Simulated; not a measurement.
## H-type MoSe2 bilayer (3R stacking) in a perpendicular field

Aim: how the H-type MoSe2 bilayer (3R stacking) screens a field along its normal, and what the field does to its bands. A positive field points along +c.

Main program and level: unnamed code; plane-wave DFT, PBE-D3(BJ), built-in PAW.

## 1. The structure

The cell holds 6 atoms: 4 Se and 2 Mo. Cell: a = 3.320 Å, b = 3.320 Å, c = 51.362 Å, α = 90.0°, β = 90.0°, γ = 120.0°. Regions: layer 1: 2H-MoSe2, 3 atoms (2 Se and 1 Mo); layer 2: 2H-MoSe2, 3 atoms (2 Se and 1 Mo). Vacuum lies along c.

## 2. Relaxation

The starting cell is a guess, so the in-plane lattice and the atoms are relaxed first, with the slab cut off from its images along the normal.

File input.yaml:

```yaml
crystal:
  lattice:
    - [3.32, 0.0, 0.0]
    - [-1.66, 2.8752043406, 0.0]
    - [0.0, 0.0, 51.362127347]
  atoms:
    - { symbol: Se, position: [0.3333333333, 0.6666666667, 0.4010737301] }
    - { symbol: Mo, position: [0.0, 0.0, 0.4354479262] }
    - { symbol: Se, position: [0.3333333333, 0.6666666667, 0.4698221222] }
    - { symbol: Se, position: [0.6666666667, 0.3333333333, 0.5301778778] }
    - { symbol: Mo, position: [0.3333333333, 0.6666666667, 0.5645520738] }
    - { symbol: Se, position: [0.6666666667, 0.3333333333, 0.5989262699] }
  periodic: [true, true, false]
kpoints:
  mp_grid: { grid: [12, 12, 1] }
hamiltonian:
  xc: pbe
  dispersion: d3bj
scf:
  occupations: { method: fermi_dirac, width: 0.05 }
  convergence: { dr2_threshold: 1.0e-09 }
relax:
  f_tol: 0.004
  max_steps: 90
  cell: {}
output:
  write_potential: true
  write_density: true
  volumetric_format: npy
```

Command:

```console
> dft run input.yaml --threads 4 --pin off --max-ram 8192MiB --backend cpu --events-out ev --progress --plain --runs-dir out
```

Numbers of over 12 decimals in the logs are rounded to 6 here.

Output:

```text
Warning: relax.cell: scf.convergence.dr2_threshold = 1e-9 eV is looser than the 1.4759734435e-10 eV advised for a relaxation that steers and ends on the stress (1e-10 eV for each atom of the cell: 6, times the square of relax.cell.stress_2d_tol = 0.05 N/m over 20.2 Å (the atoms' height at the walk's start and 5 Å past either face), 2.480e-2 GPa, over a crystal's default 0.05). What an SCF threshold leaves in a stress goes as its square root, and in the free energy as the threshold itself, and one threshold admits the most on a small cell: [figures from the program's tests cut] Set scf.convergence.dr2_threshold to 1.4759734435e-10 eV or tighter. [rest of the remark cut]
Engine: dft, x86_64-unknown-linux-gnu
Pseudopotentials: kind: paw
Pseudopotential: Se, paw, valence charge 16, recommended cutoff 420 eV (normal), Se.paw
Pseudopotential: Mo, paw, valence charge 14, recommended cutoff 420 eV (normal), Mo.paw
Functional definition: PBE
  parameter kappa = 0.804
  parameter beta = 0.066725
  exchange = pbe_x(kappa = kappa, mu = beta*pi^2/3)
  correlation = pbe_c(beta = beta)
Crystal: 6 atoms, lattice volume = 490.286 Å³
Basis set: ecut = 420 eV, 9735 PW (Γ), exchange–correlation on 48×48×720 points (8 copies of the dense FFT grid, shifted against one another)
Bands: 56, of which v1, the nominal top of the filled ones, is band 46 counted from 1 (45 counted from 0)
Symmetry: 6 space group operations
Space group: P3m1 (ITA 156), of the structure as read, at distance tolerance 7.9e-5 Å
k-points: 19 of 144 (time reversal used)
Non-local potential: Se, projectors of the file, l = 0: 2, l = 1: 2, l = 2: 3, l = 3: 1
Non-local potential: Mo, projectors of the file, l = 0: 3, l = 1: 2, l = 2: 2, l = 3: 1
PAW form: soft (Blöchl's): semilocal exchange-correlation on the pseudo side does not see the compensation charge
PAW one-centre angular grid: Se, 590 points (default); XC on 64 Gauss nodes
PAW one-centre angular grid: Mo, 590 points (default); XC on 64 Gauss nodes
Initial density: superposition of atomic densities (neutral atoms: chi_scale 0, normalization atom), corrected by the library's trained network
Initial wavefunctions: pseudopotential atomic-orbital guess
Functional: x = pbe(κ = 0.804, μ = 0.219515), c = pbe(β = 0.066725)
SCF iter   1: F=—  HF=-31794.472428 eV  |F-HF|=—  |Δ(HF+E_count)|=         —  Δρ=3.02e-3  dr2=1.79e-1  ethr=1.77e-3  ⟨swp⟩=14.9  Hψ=5995  notcnv=0
preconditioner: auto → Resta (q_TF=auto, 2.064 Å⁻¹)  ε∞=2.6  [insulator: Δε(μ)=1.100 eV  Ē_g=7.990 eV  σ=0.050 eV  W_gap=1.00  n_scr=32 (ndim 8)  ℏωp=10.1 eV  f_vac=0.732  D(μ)=0.00/eV (n_scr^D=0)  ε∞_Penn≈2.6  vacuum switching on, ρ_ref=4.6e-3 e/Å³]
SCF iter   2: F=—  HF=-31794.510075 eV  |F-HF|=—  |Δ(HF+E_count)|=   3.76e-2  Δρ=3.63e-3  dr2=5.41e-1  ethr=1.94e-4  ⟨swp⟩=3.9  Hψ=2353  notcnv=0  defer=38  recentre
SCF iter   3: F=—  HF=-31794.467830 eV  |F-HF|=—  |Δ(HF+E_count)|=   4.22e-2  Δρ=1.65e-3  dr2=1.57e-2  ethr=1.94e-4  ⟨swp⟩=3.1  Hψ=1672  notcnv=0  defer=38
SCF iter   4: F=—  HF=-31794.473131 eV  |F-HF|=—  |Δ(HF+E_count)|=   5.30e-3  Δρ=4.18e-4  dr2=3.55e-3  ethr=1.70e-5  ⟨swp⟩=3.1  Hψ=1649  notcnv=0  defer=38
SCF iter   5: F=—  HF=-31794.473088 eV  |F-HF|=—  |Δ(HF+E_count)|=   4.22e-5  Δρ=2.37e-4  dr2=6.24e-4  ethr=3.86e-6  ⟨swp⟩=2.9  Hψ=1466  notcnv=0  defer=38
SCF iter   6: F=—  HF=-31794.473009 eV  |F-HF|=—  |Δ(HF+E_count)|=   7.91e-5  Δρ=9.92e-5  dr2=4.16e-5  ethr=6.78e-7  ⟨swp⟩=2.8  Hψ=1470  notcnv=0  defer=38
SCF iter   7: F=—  HF=-31794.473003 eV  |F-HF|=—  |Δ(HF+E_count)|=   5.81e-6  Δρ=2.62e-5  dr2=1.77e-5  ethr=4.52e-8  ⟨swp⟩=3.2  Hψ=2149  notcnv=0  defer=38
SCF iter   8: F=—  HF=-31794.473005 eV  |F-HF|=—  |Δ(HF+E_count)|=   1.48e-6  Δρ=2.24e-5  dr2=1.56e-5  ethr=1.92e-8  ⟨swp⟩=3.0  Hψ=1501  notcnv=0  defer=38
SCF iter   9: F=—  HF=-31794.473002 eV  |F-HF|=—  |Δ(HF+E_count)|=   2.48e-6  Δρ=9.44e-6  dr2=6.05e-7  ethr=1.69e-8  ⟨swp⟩=2.2  Hψ=1325  notcnv=0  defer=38
SCF iter  10: F=—  HF=-31794.472872 eV  |F-HF|=—  |Δ(HF+E_count)|=   1.30e-4  Δρ=5.58e-6  dr2=6.99e-7  ethr=6.57e-10  ⟨swp⟩=3.3  Hψ=1718  notcnv=0  defer=38
SCF iter  11: F=—  HF=-31794.472872 eV  |F-HF|=—  |Δ(HF+E_count)|=   9.60e-9  Δρ=1.40e-6  dr2=2.44e-8  ethr=6.57e-10  ⟨swp⟩=2.5  Hψ=1315  notcnv=0  defer=38
SCF iter  12: F=—  HF=-31794.472872 eV  |F-HF|=—  |Δ(HF+E_count)|=   3.55e-8  Δρ=4.78e-7  dr2=2.15e-9  ethr=2.65e-11  ⟨swp⟩=3.4  Hψ=2056  notcnv=0  defer=38
SCF iter  13: F=—  HF=-31794.472872 eV  |F-HF|=—  |Δ(HF+E_count)|=   1.14e-8  Δρ=2.19e-7  dr2=2.22e-9  ethr=1.09e-12  ⟨swp⟩=11.9  Hψ=7453  notcnv=0
SCF iter  14: F=-31794.472872 eV  HF=-31794.472872 eV  |F-HF|=1.74e-9  |Δ(HF+E_count)|=  3.20e-10  Δρ=1.22e-7  dr2=3.08e-10  ethr=1.09e-12  ⟨swp⟩=8.2  Hψ=6284  notcnv=0
SCF 1 converged in 14 iterations: F = -31794.472872 eV  dr2 = 3.08e-10
  greatest PAW one-centre occupation: 1.000 electrons in one spin orbital (limit 2), on the Se atom at site 3 (counted from 0), in its partial waves of l = 2
relax step   1: F+E_penalty+E_count = -31794.47287207 eV  Δ(F+E_penalty+E_count) = +0.000e0 eV  max|allowed force component| = 1.488e0 eV/Å  Δτ_max = 0.0000 Å  P = -8.709 N/m  Ω = 490.286 Å³  fix = [c, alpha, beta]  reactions: c -0.000 N/m  (14 SCF iters, accepted)
Crystal: 6 atoms, lattice volume = 482.804 Å³
Basis set: ecut = 420 eV, 9579 PW (Γ), exchange–correlation on 48×48×720 points (8 copies of the dense FFT grid, shifted against one another)
Initial density: handed on by an earlier stage of this run
Initial wavefunctions: those handed on with the density
iter 1 solved again at ethr=4.52e-4 eV; its pass at ethr=3.10e-3 eV (dr2=4.16e-1 eV) is discarded
SCF iter   1: F=—  HF=-31794.573181 eV  |F-HF|=—  |Δ(HF+E_count)|=         —  Δρ=7.32e-3  dr2=4.22e-1  ethr=4.52e-4  ⟨swp⟩=2.5  Hψ=6491  notcnv=0
preconditioner: auto → Resta (q_TF=auto, 2.070 Å⁻¹)  ε∞=2.4  [insulator: Δε(μ)=0.850 eV  Ē_g=8.653 eV  σ=0.050 eV  W_gap=1.00  n_scr=32 (ndim 8)  ℏωp=10.1 eV  f_vac=0.741  D(μ)=0.00/eV (n_scr^D=0)  ε∞_Penn≈2.4  vacuum switching on, ρ_ref=5.4e-3 e/Å³]
SCF iter   2: F=—  HF=-31794.562570 eV  |F-HF|=—  |Δ(HF+E_count)|=   1.06e-2  Δρ=5.82e-3  dr2=3.90e-1  ethr=4.52e-4  ⟨swp⟩=3.6  Hψ=1989  notcnv=0
SCF iter   3: F=—  HF=-31794.512299 eV  |F-HF|=—  |Δ(HF+E_count)|=   5.03e-2  Δρ=2.38e-3  dr2=2.57e-2  ethr=4.24e-4  ⟨swp⟩=3.0  Hψ=1853  notcnv=0  defer=36
SCF iter   4: F=—  HF=-31794.508536 eV  |F-HF|=—  |Δ(HF+E_count)|=   3.76e-3  Δρ=5.54e-4  dr2=2.24e-3  ethr=2.80e-5  ⟨swp⟩=3.3  Hψ=1815  notcnv=0  defer=38
[...]
SCF iter  10: F=—  HF=-31794.821271 eV  |F-HF|=—  |Δ(HF+E_count)|=   3.21e-7  Δρ=6.10e-6  dr2=5.43e-7  ethr=3.28e-10  ⟨swp⟩=3.4  Hψ=1885  notcnv=0  defer=25
SCF iter  11: F=—  HF=-31794.821271 eV  |F-HF|=—  |Δ(HF+E_count)|=   1.95e-8  Δρ=2.09e-6  dr2=4.42e-8  ethr=3.28e-10  ⟨swp⟩=2.9  Hψ=1477  notcnv=0  defer=25
SCF iter  12: F=—  HF=-31794.821271 eV  |F-HF|=—  |Δ(HF+E_count)|=   1.59e-8  Δρ=5.66e-7  dr2=4.36e-9  ethr=4.81e-11  ⟨swp⟩=3.0  Hψ=1646  notcnv=0  defer=25
SCF iter  13: F=—  HF=-31794.821271 eV  |F-HF|=—  |Δ(HF+E_count)|=   3.31e-9  Δρ=5.01e-7  dr2=1.19e-8  ethr=1.09e-12  ⟨swp⟩=12.6  Hψ=7681  notcnv=0
SCF iter  14: F=-31794.821271 eV  HF=-31794.821271 eV  |F-HF|=4.15e-10  |Δ(HF+E_count)|=  1.96e-10  Δρ=1.07e-7  dr2=1.40e-10  ethr=1.09e-12  ⟨swp⟩=8.1  Hψ=6786  notcnv=0
SCF 3 converged in 14 iterations: F = -31794.821271 eV  dr2 = 1.40e-10
relax step   3: F+E_penalty+E_count = -31794.82127064 eV  Δ(F+E_penalty+E_count) = -3.130e-1 eV  max|allowed force component| = 2.016e-1 eV/Å  Δτ_max = 0.1921 Å  P = -0.723 N/m  Ω = 478.614 Å³  energy of the carried Pulay correction = +3.599e-4 eV  fix = [c, alpha, beta]  reactions: c -0.000 N/m  (14 SCF iters, accepted)
[...]
relax step   4: F+E_penalty+E_count = -31794.82148937 eV  Δ(F+E_penalty+E_count) = -2.187e-4 eV  max|allowed force component| = 1.088e-1 eV/Å  Δτ_max = 0.1285 Å  P = +0.264 N/m  Ω = 478.695 Å³  energy of the carried Pulay correction = +3.573e-4 eV  fix = [c, alpha, beta]  reactions: c +0.000 N/m  (14 SCF iters, accepted)
[...]
relax step   5: F+E_penalty+E_count = -31794.82778761 eV  Δ(F+E_penalty+E_count) = -6.298e-3 eV  max|allowed force component| = 8.521e-3 eV/Å  Δτ_max = 0.0597 Å  P = +0.110 N/m  Ω = 478.945 Å³  energy of the carried Pulay correction = +3.495e-4 eV  fix = [c, alpha, beta]  reactions: c +0.000 N/m  (13 SCF iters, accepted)
[...]
relax step   6: F+E_penalty+E_count = -31794.82794328 eV  Δ(F+E_penalty+E_count) = -1.557e-4 eV  max|allowed force component| = 4.265e-3 eV/Å  Δτ_max = 0.0098 Å  P = +0.004 N/m  Ω = 479.238 Å³  energy of the carried Pulay correction = +3.404e-4 eV  fix = [c, alpha, beta]  reactions: c +0.000 N/m  (11 SCF iters, accepted)
[...]
relax step   7: F+E_penalty+E_count = -31794.82794958 eV  Δ(F+E_penalty+E_count) = -6.304e-6 eV  max|allowed force component| = 1.143e-3 eV/Å  Δτ_max = 0.0021 Å  P = +0.001 N/m  Ω = 479.190 Å³  energy of the carried Pulay correction = +3.419e-4 eV  fix = [c, alpha, beta]  reactions: c +0.000 N/m  (9 SCF iters, accepted)
Initial wavefunctions: pseudopotential atomic-orbital guess (no wavefunctions were taken with the density)
iter 1 solved again at ethr=2.27e-7 eV; its pass at ethr=3.10e-3 eV (dr2=2.09e-4 eV) is discarded
SCF iter   1: F=—  HF=-31794.827718 eV  |F-HF|=—  |Δ(HF+E_count)|=         —  Δρ=1.52e-5  dr2=1.60e-7  ethr=2.27e-7  ⟨swp⟩=6.5  Hψ=10814  notcnv=0
eigensolver tolerance schedule: the retry pair's looser diagonalisation over-reported the residual by 1305.61 of it (diagonalisation noise at 0.11 of the residual, at the tolerance the schedule requests for it); recorded, not acted on — ethr = c·dr2/N_el stays at c = 1.0e-1
SCF iter   2: F=—  HF=-31794.827574 eV  |F-HF|=—  |Δ(HF+E_count)|=   1.44e-4  Δρ=7.92e-6  dr2=4.56e-8  ethr=1.74e-10  ⟨swp⟩=5.3  Hψ=3388  notcnv=0
SCF iter   3: F=—  HF=-31794.827574 eV  |F-HF|=—  |Δ(HF+E_count)|=   4.27e-8  Δρ=2.23e-6  dr2=2.61e-8  ethr=4.95e-11  ⟨swp⟩=2.8  Hψ=2131  notcnv=0
SCF iter   4: F=—  HF=-31794.827574 eV  |F-HF|=—  |Δ(HF+E_count)|=   2.06e-9  Δρ=1.21e-6  dr2=2.82e-8  ethr=2.84e-11  ⟨swp⟩=3.0  Hψ=1672  notcnv=0
SCF iter   5: F=—  HF=-31794.827574 eV  |F-HF|=—  |Δ(HF+E_count)|=   1.48e-9  Δρ=6.15e-7  dr2=4.51e-9  ethr=2.84e-11  ⟨swp⟩=2.0  Hψ=1243  notcnv=0
SCF iter   6: F=-31794.827574 eV  HF=-31794.827574 eV  |F-HF|=8.66e-10  |Δ(HF+E_count)|=  5.20e-10  Δρ=2.03e-7  dr2=4.04e-10  ethr=1.09e-12  ⟨swp⟩=14.7  Hψ=8590  notcnv=0
SCF 8 converged in 6 iterations: F = -31794.827574 eV  dr2 = 4.04e-10
relax step   8: F+E_penalty+E_count = -31794.82757425 eV  Δ(F+E_penalty+E_count) = +3.753e-4 eV  max|allowed force component| = 1.099e-3 eV/Å  Δτ_max = 0.0000 Å  P = +0.004 N/m  Ω = 479.190 Å³  fix = [c, alpha, beta]  reactions: c +0.000 N/m  stress off target by 4.49e-3 N/m on what of the cell is left free  SCF on the basis re-selected at this cell (its energy is not comparable with the rows above)  (6 SCF iters)
basis re-selected at this cell: Δ(F+E_penalty+E_count) = +3.753e-4 eV, ΔP = +0.004 N/m vs the last step (what re-selecting the basis moved, of the pressure what is left beyond the Pulay correction that the steps carried, after the strain that the cell walked since its last selection, with what the two solves' SCF thresholds leave and, on support functions, any second-order correction that the steps lacked; it is no m [...]
SCF converged after 6 iterations
Free energy (F): -31794.827574 eV
Harris-Foulkes:  -31794.827574 eV  (|F-HF|=8.66e-10)
Internal energy: -31794.827573 eV  (E = F + TS)
E sigma→0 (E₀):  -31794.827574 eV
Entropy (-TS):   -0.000001 eV (-0.000 meV/atom)
Fermi energy:    -4.488930 eV
--- Per-component energies (eV) ---
  E_band       = -3223.168998
  E_kinetic    = 1359.789466
  E_local      = -734467.491826  (includes V_loc(G=0)·N_el)
  E_nonlocal   = -2095.830347
  E_hartree    = 366123.568961
  E_xc         = -786.052867
  E_vxc        = -853.811430  (∫ρ·V_xc dr)
  E_paw        = -14048.292193  (= ΣΔE_a)
  E_vpaw       = 587.036883  (= ΣTr[D̂ρ^β])
  E_aug_tail   = -0.002283  (compensation charges beyond the density's cutoff)
  E_ewald      = 352121.947506
  E_disp       = -2.463991  (pairwise vdW)
  E_smearing   = -0.000001  (= −TS)
  E_closure    = 0.000000  (closes the sum)
  Σ components = -31794.827574   (vs F -31794.827574, Δ=0.00e0)
--- Forces (eV/Å), atoms counted from 1 ---
  atom   1  Se     0.00000000     0.00000000     0.00099288
  atom   2  Mo    -0.00000000    -0.00000000    -0.00025532
  atom   3  Se     0.00000000     0.00000000    -0.00109966
  atom   4  Se     0.00000000     0.00000000     0.00108501
  atom   5  Mo    -0.00000000    -0.00000000     0.00008067
  atom   6  Se     0.00000000     0.00000000    -0.00080724
  max |Σ_I F_I| component: 3.66e-6 eV/Å
--- 2D stress c σ (N/m, compression-positive) ---
        0.004490       0.000000       0.000000
        0.000000       0.004490      -0.000000
        0.000000      -0.000000       0.000000
  P = ½ c Tr σ = 0.0045 N/m
--- Band table (eV; the first three rows and the last of 19) ---
  k-point 0: bands = [... 42 lower, -6.3658, -6.3658, -5.8057, -5.0028, -2.4478, -2.4478, -2.3381, -2.3381, ... 6 higher]
  k-point 1: bands = [... 42 lower, -6.3830, -6.1350, -5.7997, -5.1179, -2.6832, -2.6234, -2.5717, -2.4641, ... 6 higher]
  k-point 2: bands = [... 42 lower, -6.5226, -6.1422, -5.8867, -5.5329, -3.2978, -3.0762, -2.9413, -2.7429, ... 6 higher]
  k-point 18: bands = [... 42 lower, -7.5407, -7.3894, -5.3237, -5.2453, -3.7656, -3.7057, -2.8229, -2.8210, ... 6 higher]
  the weakly bound empty levels are not read free of the cell's end (no_gap_told)
--- Relaxed structure (7 steps of the walk, 7 accepted, 1 SCFs on fresh bases) ---
  F+E_penalty+E_count = -31794.82757425 eV   max|allowed force component| = 1.099e-3 eV/Å   (the final SCF, on the basis selected at the relaxed cell)
  cell:  # Å, volume = 479.1900 Å³
    - [3.282215, -1.3983144740574911e-18, 0]
    - [-1.641108, 2.842482, 0]
    - [0, 0, 51.362127347]
  atoms:
    - { symbol: Se, position: [0.333333, 0.666667, 0.405576] }
    - { symbol: Mo, position: [-1.6935137313117047e-17, -2.4671622769088907e-17, 0.438188] }
    - { symbol: Se, position: [0.333333, 0.666667, 0.470729] }
    - { symbol: Se, position: [0.666667, 0.333333, 0.529255] }
    - { symbol: Mo, position: [0.333333, 0.666667, 0.561833] }
    - { symbol: Se, position: [0.666667, 0.333333, 0.594419] }
```

Run time: 1.9 min. Hardware: 4 threads of Intel Xeon Platinum 8259CL at 2.50GHz (Skylake/Cascade Lake), shared host; peak memory 1.3 GiB.

The steps of the relaxation:

```csv
step,energy less that of the first step (eV),largest force component (eV/Å),volume (Å³)
1,0.0000,1.4882,490.29
2,-0.0354,1.7764,482.80
3,-0.3484,0.2016,478.61
4,-0.3486,0.1088,478.69
5,-0.3549,0.0085,478.94
6,-0.3551,0.0043,479.24
7,-0.3551,0.0011,479.19
8*,-0.3547,0.0011,479.19
```

Relaxation steps marked * repeat the geometry before them on a plane-wave basis chosen anew for their cell, so energy and pressure can jump there.

Forces are held to the 6 operations that the run works with; a distortion that breaks them can't arise in this run.

| cell as run | before | after | change |
| --- | --- | --- | --- |
| a (Å) | 3.320 | 3.282 | -1.1 % |
| b (Å) | 3.320 | 3.282 | -1.1 % |

The atoms that moved most (Å, along periodic axes as changes of fractional coordinates times the final cell, across vacuum about the mean position):

```
atom     dx     dy      dz  length
 Se6  0.000  0.000  -0.232   0.232
 Se1  0.000  0.000   0.231   0.231
 Mo2  0.000  0.000   0.141   0.141
 Mo5  0.000  0.000  -0.140   0.140
 Se4  0.000  0.000  -0.047   0.047
 Se3  0.000  0.000   0.047   0.047
```

The relaxed structure:

```xyz
6
Lattice="3.2822 0.0000 0.0000 -1.6411 2.8425 0.0000 0.0000 0.0000 51.3621" Properties=species:S:1:pos:R:3
Se    0.0000    1.8950   20.8312
Mo    0.0000    0.0000   22.5063
Se    0.0000    1.8950   24.1777
Se    1.6411    0.9475   27.1837
Mo    0.0000    1.8950   28.8569
Se    1.6411    0.9475   30.5306
```

The lattice constant a goes from 3.320 to 3.282 Å.

(Continued in part 2 of 3.)

[Logs are printed without paths, hosts, clocks, repeated set-up lines and the standing remarks that a program may print on its own settings, such as how far it seeks lower states.]

[Hosts, paths, dates, database ids (printed as entryN), source tags and the programs' standing remarks are cut or masked in the printed files.]

[Maps of the electrostatic potential energy from the program leave out the sawtooth potential of an applied field or a dipole correction, so their vacuum need not be flat; planar profiles and work functions include it.]
